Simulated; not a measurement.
# Random rock-salt (Hf, Nb, Zr, Ti)C solid solution (64 atoms): cost and accuracy of settings, part 2 of 3

One fixed geometry of random rock-salt (Hf, Nb, Zr, Ti)C solid solution (64 atoms) is solved on a ladder of settings. A setting counts as converged where the r.m.s. difference of forces stays under 1 % of the r.m.s. force.

Kohn-Sham DFT, PBE, PAW (set soft_2), plane waves.

The cell: 10 Ti, 32 C, 7 Zr, 8 Nb and 7 Hf. The host structure and its lattice constant were typed by rule, without a check against the phase diagram. Spin–orbit coupling is left out.

So far. Step 3 (Functional LDA): Forces differ from the reference by 33 meV/Å r.m.s., 6.1 % of their size; the pressure by -12 GPa. Step 4 (Functional r2SCAN (500 eV)): Forces differ from the reference by 31 meV/Å r.m.s., 5.8 % of their size; the pressure by -0.72 GPa.

**5. Γ point alone**

Dropping to Γ tests how far the cell itself samples the zone.

This step: Kohn-Sham DFT, PBE, PAW (set soft_2), plane waves.

input.yaml

```yaml
crystal:
  lattice:
    - [9.028, 0.0, 0.0]
    - [0.0, 9.028, 0.0]
    - [0.0, 0.0, 9.028]
  atoms:
    [... the 64 atom lines of step 2 ...]
kpoints:
  mp_grid: { grid: [1, 1, 1] }
hamiltonian:
  xc: pbe
scf:
  occupations: { method: gaussian, width: 0.025 }
output:
  forces: true
  stress: true
  populations: true
  dos:
    method: { smearing: { sigma: 0.08 } }
    de: 0.1
    projected: { site_lists: { C: [C], Hf: [Hf], Nb: [Nb], Ti: [Ti], Zr: [Zr] } }
  eigenvalues: true
```

Launch:

```bash
> dft run input.yaml --threads 4 --pin off --max-ram 8192MiB --backend cpu --events-out ev --progress --plain --runs-dir out
```

Numbers of over 12 decimals in the logs are rounded to 6 here.

The program printed:

```text
[...]
Crystal: 64 atoms, lattice volume = 735.825 Å³
Basis set: ecut = 420 eV, 14363 PW (Γ), exchange–correlation on 128×128×128 points (8 copies of the dense FFT grid, shifted against one another)
Bands: 373, of which v1, the nominal top of the filled ones, is band 309 counted from 1 (308 counted from 0)
Symmetry: 1 space group operations
[...]
k-points: 1
[...]
SCF iter   1: F=—  HF=-208824.612130 eV  |F-HF|=—  |Δ(HF+E_count)|=         —  Δρ=1.39e-2  dr2=2.23e0  ethr=1.77e-3  ⟨swp⟩=5.0  Hψ=1132  notcnv=0  defer=5
[...]
SCF iter  12: F=-208824.392370 eV  HF=-208824.392370 eV  |F-HF|=2.73e-8  |Δ(HF+E_count)|=   9.75e-8  Δρ=2.04e-6  dr2=4.02e-8  ethr=1.62e-11  ⟨swp⟩=11.0  Hψ=1480  notcnv=0
SCF 1 converged in 12 iterations: F = -208824.392370 eV  dr2 = 4.02e-8
[...]
SCF converged after 12 iterations
Free energy (F): -208824.392370 eV
[...]
Internal energy: -208824.325559 eV  (E = F + TS)
E sigma→0 (E₀):  -208824.358964 eV
Entropy (-TS):   -0.066811 eV (-1.044 meV/atom)
Fermi energy:    16.724488 eV
[...]
--- Forces (eV/Å), atoms counted from 1 ---
  atom   1  Ti    -0.06456449    -0.05990552     0.28560642
  atom   2  C     -0.24421600    -0.16331284    -0.53395842
  atom   3  Zr    -0.29631026    -0.26451631    -0.97566309
  atom   4  C      0.14362782    -0.15274822     0.11198439
  atom   5  Nb    -0.64310300     0.02296603    -0.70381187
  atom   6  C     -0.18856557     0.02718948    -1.02060787
  atom   7  Ti     0.21938228    -0.11713485    -0.12241829
  atom   8  C     -0.07829492    -0.44945105     1.03307102
  atom   9  Zr    -0.19347439    -0.06012924     0.19744331
  atom  10  C      1.04908253     0.93846875     0.51867568
  atom  11  Hf    -0.24580254     0.29953748    -0.36490343
  atom  12  C      0.53804916    -0.20721502    -0.26299872
  atom  13  Nb     0.95265334     0.32520368     0.35527227
  atom  14  C     -0.25572292    -0.24581277     0.64272875
[...]
atom  63  Zr    -0.91598985     0.28767702     0.22042044
  atom  64  C     -0.33120870     0.02604047     0.84448382
  max |Σ_I F_I| component: 4.61e-5 eV/Å
--- Stress (GPa, compression-positive) ---
        2.046315      -0.276356       0.230518
       -0.276356       2.801861      -0.066767
        0.230518      -0.066767       2.756268
  P = ⅓ Tr σ = 2.5348 GPa (25.348 kbar)
--- Band table (eV) ---
[...]
--- Löwdin populations: 64 sites ---
  site symbol       q [e]
     0     Ti     11.0951
     1      C      4.7153
     2     Zr     11.3450
[...]
63      C      4.6999
  spilling = 0.002396 (of n_electrons = 618.000000)
```

Elapsed: 17 s, on 4 threads of Arm Neoverse V2, shared host; peak memory 1 GiB; 61 s of CPU time.

Forces differ from the reference by 104 meV/Å r.m.s., 19 % of their size, far over a tolerance of 1 %; the energy by +68 meV/atom and the pressure by -1.1 GPa. The setting is coarser than the default on purpose.

**6. Cutoff 300 eV**

The basis is cut, and this run measures the price in accuracy. It goes from 420 to 300 eV.

input.yaml, as its differences from that of step 5:

```diff
@@ -8,3 +8,3 @@
 kpoints:
-  mp_grid: { grid: [1, 1, 1] }
+  mp_grid: { grid: [2, 2, 2] }
 hamiltonian:
@@ -22 +22,3 @@
   eigenvalues: true
+basis:
+  ecutwfc: "300 eV"
```

The program printed:

```text
Warning: basis.ecutwfc = 300 eV is below the records' recommended 420 eV, and the density's cutoff is lower with it unless basis.ecutrho_ratio is high enough to keep the records' density cutoff: compare with a run at a higher cutoff
[...]
Crystal: 64 atoms, lattice volume = 735.825 Å³
Basis set: ecut = 300 eV, 8709 PW (Γ), exchange–correlation on 108×108×108 points (8 copies of the dense FFT grid, shifted against one another)
Bands: 373, of which v1, the nominal top of the filled ones, is band 309 counted from 1 (308 counted from 0)
Symmetry: 1 space group operations
[...]
k-points: 8
[...]
SCF iter   1: F=—  HF=-208822.385743 eV  |F-HF|=—  |Δ(HF+E_count)|=         —  Δρ=8.34e-3  dr2=7.93e-1  ethr=1.77e-3  ⟨swp⟩=4.0  Hψ=8880  notcnv=0  defer=13
[...]
SCF iter   9: F=-208822.260615 eV  HF=-208822.260615 eV  |F-HF|=6.21e-8  |Δ(HF+E_count)|=   1.94e-7  Δρ=2.47e-6  dr2=9.09e-8  ethr=1.62e-11  ⟨swp⟩=7.2  Hψ=13429  notcnv=0
SCF 1 converged in 9 iterations: F = -208822.260615 eV  dr2 = 9.09e-8
[...]
SCF converged after 9 iterations
Free energy (F): -208822.260615 eV
[...]
Internal energy: -208822.252442 eV  (E = F + TS)
E sigma→0 (E₀):  -208822.256528 eV
Entropy (-TS):   -0.008172 eV (-0.128 meV/atom)
Fermi energy:    17.646658 eV
[...]
--- Forces (eV/Å), atoms counted from 1 ---
  atom   1  Ti    -0.17219716    -0.15615486     0.28266225
  atom   2  C     -0.32022203    -0.26564647    -0.61511123
  atom   3  Zr    -0.35920409    -0.36311551    -1.10120391
  atom   4  C      0.14841665    -0.11468787     0.13837759
  atom   5  Nb    -0.35282156     0.25438675    -0.47688002
  atom   6  C     -0.03987628     0.00001271    -0.89493752
  atom   7  Ti     0.27692236    -0.17642420    -0.24074687
  atom   8  C     -0.06298152    -0.25628466     1.09316254
  atom   9  Zr    -0.29071428    -0.09353344     0.08081350
  atom  10  C      0.95748008     0.91725951     0.49844310
  atom  11  Hf    -0.05382007     0.30941108    -0.38364339
  atom  12  C      0.38504957    -0.10701518    -0.19745000
  atom  13  Nb     1.14863263     0.16282018     0.42258106
  atom  14  C     -0.17657897    -0.21367904     0.57890910
[...]
atom  63  Zr    -0.94958004     0.25999049     0.30344938
  atom  64  C     -0.27186530     0.16799096     0.72592752
  max |Σ_I F_I| component: 1.73e-4 eV/Å
--- Stress (GPa, compression-positive) ---
        5.056029      -0.126116      -0.031887
       -0.126116       4.409580       0.031417
       -0.031887       0.031417       5.222985
  P = ⅓ Tr σ = 4.8962 GPa (48.962 kbar)
--- Band table (eV; the first three rows and the last of 8) ---
[...]
--- Löwdin populations: 64 sites ---
  site symbol       q [e]
     0     Ti     11.0958
     1      C      4.7229
     2     Zr     11.3106
[...]
63      C      4.7139
  spilling = 0.002246 (of n_electrons = 618.000000)
```

Elapsed: 93 s, on 4 threads; peak memory 3.9 GiB.

The program notes that the cutoff lies under the one recommended for these potentials.

Forces differ from the reference by 19 meV/Å r.m.s., 3.6 % of their size, over a tolerance of 1 %; the energy by +101 meV/atom and the pressure by +1.2 GPa. The setting is coarser than the default on purpose.

**7. Cutoff 350 eV**

The basis is cut, and this run measures the price in accuracy. It goes from 420 to 350 eV.

input.yaml, as its differences from that of step 6:

```diff
@@ -23,2 +23,2 @@
 basis:
-  ecutwfc: "300 eV"
+  ecutwfc: "350 eV"
```

The program printed:

```text
[...]
Crystal: 64 atoms, lattice volume = 735.825 Å³
Basis set: ecut = 350 eV, 11019 PW (Γ), exchange–correlation on 120×120×120 points (8 copies of the dense FFT grid, shifted against one another)
Bands: 373, of which v1, the nominal top of the filled ones, is band 309 counted from 1 (308 counted from 0)
Symmetry: 1 space group operations
[...]
k-points: 8
[...]
SCF iter   1: F=—  HF=-208827.724233 eV  |F-HF|=—  |Δ(HF+E_count)|=         —  Δρ=5.51e-3  dr2=7.04e-1  ethr=1.77e-3  ⟨swp⟩=4.2  Hψ=9122  notcnv=0  defer=41
[...]
SCF iter   9: F=—  HF=-208827.665632 eV  |F-HF|=—  |Δ(HF+E_count)|=   7.05e-7  Δρ=2.86e-6  dr2=1.03e-7  ethr=7.77e-11  ⟨swp⟩=3.0  Hψ=5221  notcnv=0  defer=403
SCF iter  10: F=-208827.665632 eV  HF=-208827.665632 eV  |F-HF|=1.62e-8  |Δ(HF+E_count)|=   9.23e-9  Δρ=9.80e-7  dr2=2.05e-8  ethr=1.62e-11  ⟨swp⟩=9.0  Hψ=10953  notcnv=0
SCF 1 converged in 10 iterations: F = -208827.665632 eV  dr2 = 2.05e-8
[...]
SCF converged after 10 iterations
Free energy (F): -208827.665632 eV
[...]
Internal energy: -208827.657340 eV  (E = F + TS)
E sigma→0 (E₀):  -208827.661486 eV
Entropy (-TS):   -0.008292 eV (-0.130 meV/atom)
Fermi energy:    17.643361 eV
[...]
Σ components = -208827.665632   (vs F -208827.665632, Δ=0.00e0)
--- Forces (eV/Å), atoms counted from 1 ---
  atom   1  Ti    -0.17126115    -0.14808223     0.27873195
  atom   2  C     -0.31578617    -0.25667107    -0.61611433
  atom   3  Zr    -0.36339452    -0.36733023    -1.11293432
  atom   4  C      0.14905483    -0.15523688     0.13508450
[...]
atom  64  C     -0.27073706     0.15918139     0.73404875
  max |Σ_I F_I| component: 8.44e-5 eV/Å
--- Stress (GPa, compression-positive) ---
        3.934307      -0.124871      -0.026485
       -0.124871       3.293988       0.030279
       -0.026485       0.030279       4.089009
  P = ⅓ Tr σ = 3.7724 GPa (37.724 kbar)
--- Band table (eV; the first three rows and the last of 8) ---
[...]
--- Löwdin populations: 64 sites ---
  site symbol       q [e]
     0     Ti     11.0911
     1      C      4.7253
     2     Zr     11.3085
[...]
63      C      4.7163
  spilling = 0.002299 (of n_electrons = 618.000000)
```

Elapsed: 1.9 min, on 4 threads; peak memory 4.7 GiB; 7.3 min of CPU time.

Forces differ from the reference by 3.4 meV/Å r.m.s., 0.63 % of their size, within a tolerance of 1 %; the energy by +17 meV/atom and the pressure by +0.11 GPa.

**8. Dispersion D3(BJ)+ATM**

Semilocal functionals miss long-range dispersion, so a term for it is added. Such a term doesn't depend on the density, so the levels stay.

This step: Kohn-Sham DFT, PBE+D3(BJ) with three-body term, PAW (set soft_2), plane waves.

input.yaml, as its differences from that of step 7:

```diff
@@ -11,2 +11,3 @@
   xc: pbe
+  dispersion: d3bjatm
 scf:
@@ -22,3 +23 @@
   eigenvalues: true
-basis:
-  ecutwfc: "350 eV"
```

The program printed:

```text
[...]
Crystal: 64 atoms, lattice volume = 735.825 Å³
Basis set: ecut = 420 eV, 14363 PW (Γ), exchange–correlation on 128×128×128 points (8 copies of the dense FFT grid, shifted against one another)
Bands: 373, of which v1, the nominal top of the filled ones, is band 309 counted from 1 (308 counted from 0)
Symmetry: 1 space group operations
[...]
k-points: 8
[...]
SCF iter   1: F=—  HF=-208853.514789 eV  |F-HF|=—  |Δ(HF+E_count)|=         —  Δρ=4.89e-3  dr2=6.65e-1  ethr=1.77e-3  ⟨swp⟩=4.6  Hψ=9309  notcnv=0  defer=100
[...]
SCF iter   9: F=—  HF=-208853.452418 eV  |F-HF|=—  |Δ(HF+E_count)|=   1.28e-6  Δρ=2.97e-6  dr2=1.17e-7  ethr=1.39e-10  ⟨swp⟩=3.0  Hψ=5445  notcnv=0  defer=403
SCF iter  10: F=-208853.452418 eV  HF=-208853.452418 eV  |F-HF|=1.80e-8  |Δ(HF+E_count)|=   9.60e-9  Δρ=1.05e-6  dr2=2.18e-8  ethr=1.62e-11  ⟨swp⟩=9.5  Hψ=11228  notcnv=0
SCF 1 converged in 10 iterations: F = -208853.452418 eV  dr2 = 2.18e-8
[...]
SCF converged after 10 iterations
Free energy (F): -208853.452418 eV
[...]
Internal energy: -208853.444071 eV  (E = F + TS)
E sigma→0 (E₀):  -208853.448245 eV
Entropy (-TS):   -0.008347 eV (-0.130 meV/atom)
Fermi energy:    17.640358 eV
[...]
Σ components = -208853.452418   (vs F -208853.452418, Δ=0.00e0)
--- Forces (eV/Å), atoms counted from 1 ---
  atom   1  Ti    -0.16852710    -0.14644511     0.27947177
  atom   2  C     -0.31432383    -0.25815496    -0.61489104
  atom   3  Zr    -0.35759428    -0.37546703    -1.10759530
  atom   4  C      0.14666776    -0.15488365     0.13437503
[...]
atom  64  C     -0.26993763     0.16287392     0.72801055
  max |Σ_I F_I| component: 9.24e-5 eV/Å
--- Stress (GPa, compression-positive) ---
       -1.228014      -0.123920      -0.026555
       -0.123920      -1.864745       0.029967
       -0.026555       0.029967      -1.065743
  P = ⅓ Tr σ = -1.3862 GPa (-13.862 kbar)
--- Band table (eV; the first three rows and the last of 8) ---
[...]
--- Löwdin populations: 64 sites ---
  site symbol       q [e]
     0     Ti     11.0910
     1      C      4.7247
     2     Zr     11.3085
[...]
63      C      4.7157
  spilling = 0.002320 (of n_electrons = 618.000000)
```

It took 2.3 min on 4 threads; peak memory 6 GiB; 9.1 min of CPU time.

Forces differ from the reference by 2.1 meV/Å r.m.s., 0.39 % of their size; the pressure by -5.0 GPa.

**9. Cost against change**

Differences are against the plane-wave reference (Kohn-Sham DFT, PBE, PAW (set soft_2), plane waves), whose r.m.s. force component is 0.533 eV/Å. Energies are set beside the reference only for runs with its functional, potentials and electron count. The program adds a Pulay correction for the finite basis to its stress, so pressure follows the cutoff otherwise than in a code without one. Times are for 4 threads of Arm Neoverse V2, shared host. The reference's time includes Bader charges and grids, which some other runs skip.

| run | Δ force, r.m.s. (meV/Å) | share of r.m.s. force (%) | Δ energy (meV/atom) | Δ pressure (GPa) | cycles | time | host memory (GiB) |
| --- | --- | --- | --- | --- | --- | --- | --- |
| reference | - | - | - | - | 10 | 4.9 min | 6.0 |
| functional LDA | 32.6 | 6.13 | - | -11.8 | 10 | 2.4 min | 5.9 |
| functional r2SCAN (500 eV) | 30.9 | 5.81 | - | -0.724 | 12 | 4.7 min | 5.7 |
| Γ point alone | 104 | 19.5 | 68.2 | -1.13 | 12 | 17 s | 1.0 |
| cutoff 300 eV | 19.1 | 3.60 | 101 | 1.24 | 9 | 93 s | 3.9 |
| cutoff 350 eV | 3.37 | 0.632 | 17.0 | 0.111 | 10 | 1.9 min | 4.7 |
| dispersion D3(BJ)+ATM | 2.08 | 0.392 | - | -5.05 | 10 | 2.3 min | 6.0 |

**10. What the reference run shows**

With the settings judged, the reference run is read for its physics.

Length of the force by element:

| element | coordination | atoms | mean length of the force (eV/Å) | spread | least | most |
| --- | --- | --- | --- | --- | --- | --- |
| C | all | 32 | 0.967 | 0.293 | 0.252 | 1.54 |
| Hf | all | 7 | 0.647 | 0.273 | 0.269 | 1.04 |
| Nb | all | 8 | 1.03 | 0.241 | 0.643 | 1.37 |
| Ti | all | 10 | 0.518 | 0.266 | 0.173 | 0.970 |
| Zr | all | 7 | 0.868 | 0.33 | 0.314 | 1.22 |

Intrinsic-atomic-orbital charges by element:

| element | coordination | atoms | mean charge (e) | spread | least | most |
| --- | --- | --- | --- | --- | --- | --- |
| C | all | 32 | -0.737 | 0.0371 | -0.808 | -0.677 |
| Hf | all | 7 | 0.641 | 0.007 | 0.629 | 0.649 |
| Nb | all | 8 | 0.694 | 0.0102 | 0.672 | 0.707 |
| Ti | all | 10 | 0.886 | 0.0041 | 0.877 | 0.891 |
| Zr | all | 7 | 0.668 | 0.0053 | 0.663 | 0.676 |

Charge against the make-up of the first shell:

| Ti neighbours of C | atoms | mean charge (e) |
| --- | --- | --- |
| 0 | 4 | -0.688 |
| 1 | 11 | -0.71 |
| 2 | 7 | -0.739 |
| 3 | 5 | -0.77 |
| 4 | 5 | -0.797 |

Bader charges by element:

| element | coordination | atoms | mean Bader charge (e) | spread | least | most |
| --- | --- | --- | --- | --- | --- | --- |
| C | all | 32 | -1.80 | 0.0356 | -1.88 | -1.72 |
| Hf | all | 7 | 1.93 | 0.0065 | 1.91 | 1.93 |
| Nb | all | 8 | 1.76 | 0.0238 | 1.72 | 1.79 |
| Ti | all | 10 | 1.69 | 0.0085 | 1.67 | 1.70 |
| Zr | all | 7 | 1.88 | 0.007 | 1.87 | 1.89 |

Density of states as counts of states in windows of 1 eV (from the Fermi level), total and the larger projections:

| from (eV) | to (eV) | total | C p | Ti d | Nb d | Hf d | C s | Hf f |
| --- | --- | --- | --- | --- | --- | --- | --- | --- |
| -14 | -13 | 0.1 | 0.0 | 0.0 | 0.0 | 0.0 | 0.0 | 0.0 |
| -13 | -12 | 3.3 | 0.1 | 0.0 | 0.0 | 0.0 | 1.3 | 0.1 |
| -12 | -11 | 110.5 | 0.4 | 0.3 | 1.1 | 0.7 | 7.8 | 95.5 |
| -11 | -10 | 36.3 | 0.5 | 1.6 | 2.7 | 2.6 | 20.6 | 1.8 |
| -10 | -9 | 11.7 | 0.1 | 0.6 | 0.4 | 0.4 | 8.3 | 0.4 |
| -9 | -7 | 0.0 | 0.0 | 0.0 | 0.0 | 0.0 | 0.0 | 0.0 |
| -7 | -6 | 5.4 | 2.4 | 0.3 | 0.8 | 0.5 | 0.2 | 0.0 |
| -6 | -5 | 24.3 | 11.7 | 1.4 | 3.8 | 1.9 | 0.7 | 0.0 |
| -5 | -4 | 30.1 | 16.3 | 1.7 | 4.7 | 2.1 | 0.5 | 0.0 |
| -4 | -3 | 75.2 | 38.8 | 8.5 | 10.9 | 6.5 | 1.0 | 0.0 |
| -3 | -2 | 46.7 | 23.9 | 9.4 | 3.5 | 4.1 | 0.6 | 0.1 |
| -2 | -1 | 9.8 | 5.2 | 1.6 | 1.2 | 0.7 | 0.0 | 0.0 |
| -1 | 0 | 7.9 | 3.4 | 1.7 | 1.5 | 0.5 | 0.0 | 0.0 |
| 0 | 1 | 31.7 | 9.0 | 9.8 | 6.8 | 2.1 | 0.4 | 0.0 |
| 1 | 2 | 41.8 | 6.5 | 20.5 | 8.7 | 2.2 | 0.5 | 0.0 |

The stored curve holds about 361 of the 618 electrons; the rest, give or take the few that broadening carries across the Fermi level, lie in deeper levels below its range.

The levels nearest the highest filled one (over half full), pooled over k-points and spins:

| level less the highest filled one (eV) | occupation |
| --- | --- |
| -0.0394 | 1.99 |
| -0.0356 | 1.98 |
| -0.0324 | 1.97 |
| -0.0168 | 1.80 |
| -0.01 | 1.64 |
| 0 | 1.27 |
| 0.0178 | 0.508 |
| 0.0194 | 0.45 |
| 0.0254 | 0.273 |
| 0.0363 | 0.087 |
| 0.0466 | 0.022 |
| 0.0479 | 0.018 |

Valence density in the ac plane at fractional y = 0.496, with atoms of Nb and C and Hf and Zr and Ti within 0.2 Å of it. It is the smooth field of the valence electrons, not physical close to the nuclei.

Ten steps, logarithmic in the rise over the least value, from '_' (0 e/Å³) to '@' (30 e/Å³), each cell a mean:
```
**++--..::------::..==##@@%%**::..::------..::==++
==--..__..::::::..__::++**++--..__..::::....__::==
....______......______..::::..____........______..
::..______::--::______..::::..____::====::____....
--::..__::++**++--....::----::..::**%%%%++::..::--
----::..--**##**==..::------::..==##@@@@##--..::--
----::..--**##**--....------::..--##@@@@**--..::--
::::..__..--==--..__..::::::..__..==****==..__..::
....______......________....______..::::..______..
--::______..::..______..--::..____..::::..____..--
++==::....::----::__..==**++--....::----::....--++
++++--..::------::..--**####++....--------::::==++
++++--..::------::..::++##**==....::------..::==++
==--..__..::::::..____--====..____..::::....__::==
::..______......________....______........______..
::..____..--==--..____..::....____::----::____....
--::....==##%%##==....------::....==++++==::..::--
----::::++%%@@%%**::::------::..::++****++--..----
----....==%%@@%%++::::------::..::++****++::..::--
::::..__::++**++--....::::::..__..--====--......::
::..______..::::______......______..::::..____....
--::..__....::....__..::==--..____..::::..____..--
++++::....------::..--**%%##==....::----::....==++
**++--..::------::..==%%@@@@**::..--------::::++**
```
Columns run along a (9.0 Å), rows up along c (9.0 Å). Atoms in or near the plane, at fractional coordinates: Nb at (0.00, 0.00), C at (0.25, 0.00), Hf at (0.25, 0.25), C at (0.00, 0.25), Zr at (0.00, 0.50), C at (0.25, 0.50), Ti at (0.25, 0.75), C at (0.00, 0.75), Hf at (0.50, 0.00), C at (0.75, 0.00), Nb at (0.75, 0.25), C at (0.49, 0.25), Ti at (0.50, 0.50), C at (0.75, 0.50) and more.

Electrostatic potential energy in the ac plane at fractional y = 0.496, with atoms of Nb and C and Hf and Zr and Ti within 0.2 Å of it. With pseudopotentials it is smooth inside the atoms' cores, unlike the true potential.

Values in eV, 13 rows by 16 columns, each cell a mean:
```
-41  -6  14  -8 -18  11   4 -18 -19  -4  13  -6 -17  11   4 -34
  8  15  16  11   9  15  15   8   6  13  15   8   7  14  16  10
-22  11   8 -14 -18  -2  14 -12 -22  10   2 -19 -20  -4  13  -9
-34   8   7 -16 -20  -4  13 -18 -31   9   0 -20 -20  -7  12 -17
 10  15  16   8   6  13  17  14  12  16  14   3   1  11  16  12
-29  -1  15   3  -6  13  11  -8 -12   4  16   1  -7  13   8 -21
-56 -16  11 -23 -44   4   5 -19 -21  -6  12 -25 -43   5  -1 -47
-13   6  16  10   6  15  14   1  -3  10  17  10   7  15  11  -8
  6  15  11  -5  -9   5  16   8   6  16  11 -12 -18   3  15   9
-42   7   0 -21 -19 -12   9 -32 -40   9  -2 -50 -58 -21  10 -29
 -4  14   8 -12 -15   0  14   2  -2  15   8 -22 -30  -2  14   1
 -7   9  16  11   9  15  13   3   0  11  16  11   9  15  12  -3
-55 -16  11 -21 -35   7   1 -20 -20  -8  11 -21 -36   6  -2 -49
```
Columns run along a (9.0 Å; values clipped at the 3rd and 97th percentile), rows up along c (9.0 Å). Atoms in or near the plane, at fractional coordinates: Nb at (0.00, 0.00), C at (0.25, 0.00), Hf at (0.25, 0.25), C at (0.00, 0.25), Zr at (0.00, 0.50), C at (0.25, 0.50), Ti at (0.25, 0.75), C at (0.00, 0.75), Hf at (0.50, 0.00), C at (0.75, 0.00), Nb at (0.75, 0.25), C at (0.49, 0.25), Ti at (0.50, 0.50), C at (0.75, 0.50) and more.

Mean intrinsic-atomic-orbital charges: C -0.74, Hf +0.64, Nb +0.69, Ti +0.89, Zr +0.67 e. The charge on C changes by -0.028 e for each Ti neighbour that takes the place of another kind, on average. Mean Bader charges: C -1.80, Hf +1.93, Nb +1.76, Ti +1.69, Zr +1.88 e.

[end of part 2 of 3]

[Logs are printed without paths, hosts, clocks, repeated set-up lines and the standing remarks that a program may print on its own settings, such as how far it seeks lower states.]

[Hosts, paths, dates, database ids (printed as entryN), source tags and the programs' standing remarks are cut or masked in the printed files.]
